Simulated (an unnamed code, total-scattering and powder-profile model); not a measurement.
**The PDF of BeCd3**

Space group Fm-3m (no. 225), a = 6.6879 Å.

| site | atom | x | y | z |
| --- | --- | --- | --- | --- |
| 4b | Cd | 1/2 | 0 | 0 |
| 8c | Cd | 1/4 | 1/4 | 3/4 |
| 4a | Be | 0 | 0 | 0 |

A made-up structure: cell and coordinates come from a r2SCAN relaxation of a made-up starting structure.

Simulated PDF in the usual small-box form: Gaussian pair peaks weighted by bi bj/⟨b⟩² (atomic numbers for X-rays), the baseline −4πρ₀r, resolution damping and a Fourier cut at Qmax. Settings: X-ray weights (bi = Z), Uiso Cd 0.003, Be 0.0053 Å², Qmax 27 Å⁻¹, Qdamp 0.045 Å⁻¹, Qbroad 0.017 Å⁻¹, δ₂ 0 Å², r up to 25.0 Å, spherical particle of diameter 30 Å.

Predict G(r) up to 25 Å.

| maximum (Å) | G (Å⁻²) | heaviest pairs near it |
| --- | --- | --- |
| 2.89 | 8.8 | Cd–Cd 2.896 Å, 5.3 per Cd on average |
| 3.35 | 4.6 | Cd–Cd 3.344 Å, 4 per Cd on average |

Weights bi bj/⟨b⟩² an atom pair: Cd–Cd 1.68, Cd–Be 0.14, Be–Be 0.01.

Further pairs under 3.3 Å, not among the heaviest above: Cd–Be 2.896 Å, 2.7 per Cd.

Maxima of clear prominence from the shortest distance on, r in Å (G in Å⁻²): 2.89 (8.8), 3.35 (4.6), 4.73 (9.5), 5.54 (11.0), 6.70 (0.7), 7.32 (6.4), 8.19 (7.2), 8.69 (5.8), 9.45 (0.7), 9.93 (9.1), 10.58 (3.1), 11.03 (3.0), 11.59 (-1.3), 11.97 (5.3), 12.51 (5.5), 12.84 (5.5), 13.76 (3.1), 14.19 (1.7), 14.50 (3.3), 15.26 (4.8), 15.70 (-0.3), 15.95 (0.5), 16.66 (2.5), 17.05 (2.5), 17.32 (2.1), 17.98 (2.1), 18.31 (0.6), 19.16 (2.7), 19.73 (1.2), 20.29 (0.2), 20.63 (0.7), 21.39 (0.6), 21.86 (0.8), 22.39 (1.1), 23.37 (0.4).

The run (unnamed code, cell relaxation, r2SCAN, BeCd3, 4 atoms, k-mesh 7×7×7, cutoff 500 eV) took 4 s on 4 threads of AMD EPYC 9B45 (Zen 5), shared host.

[A formula made up here can match a known compound.]
